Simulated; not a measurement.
Records of electronic-structure calculations.

### Structural relaxation of random alloy of the zinc-blende GaP-InP line, x = 0.625 (64 atoms)

The cell holds 64 atoms: 12 Ga, 32 P and 20 In. Its edges and angles: a = 11.584 Å, b = 11.590 Å, c = 11.584 Å, α = 90.0°, β = 90.0°, γ = 90.0°. It derives from GaP (zinc-blende GaP-InP) and InP, repeated 2×2×2. zinc-blende GaP-InP: 64 atoms, 20 of 32 Ga sites given to In at random, cell and internal coordinates interpolated linearly between the end members (Vegard's rule), displaced by a Gaussian of 0.02 Å. Lattice constants are starting values near those of PBE; then relaxed.

- method: Kohn-Sham DFT, PBE, PAW (set soft_2), plane waves (and 3 further levels or steps)
- program: unnamed code
- settings of one run: cutoff 420 eV, 1×1×1 k-mesh, Fermi-Dirac occupations, smearing width 0.025 eV, threads 4, repeats 1×1×1, PAW set soft 2
- cost: 7 runs, 17 min in all on 4 threads of Arm Neoverse V1, shared host (the runs of this entry)
- notes: One k-point samples the zone, so gaps and level spacings can miss the band edges. Between filled and empty levels lie 0.654 eV (at Γ alone); a semilocal functional tends to put such gaps too low. The host structure and its lattice constant were typed by rule, without a check against the phase diagram. Only the Γ point is sampled in the main run, in a cell whose shortest periodic width is 12 Å.
- energy change in the relaxation: -45.2 meV/atom
- r.m.s. displacement: 0.116 Å
- largest displacement: 0.211 Å
- free energy per atom: -2836.7100 eV/atom
- density: 4.404 g/cm³
- pressure: -0.00123 GPa
- r.m.s. force component: 0.00125 eV/Å
- spacing of highest filled and lowest empty level: 0.6544 eV
- wall time of the 7 DFT runs: 17 min

Relaxation lowers the energy by 45.2 meV/atom and moves atoms by 0.12 Å r.m.s.; the r.m.s. force component goes from 0.52 to 0.0013 eV/Å. Displacements are taken in the final cell, so they leave out its strain. By the final cutoffs no bond was broken or made. The cell grew by 0.1 % in volume.

[Hosts, paths, dates, database ids (printed as entryN), source tags and the programs' standing remarks are cut or masked in the printed files.]
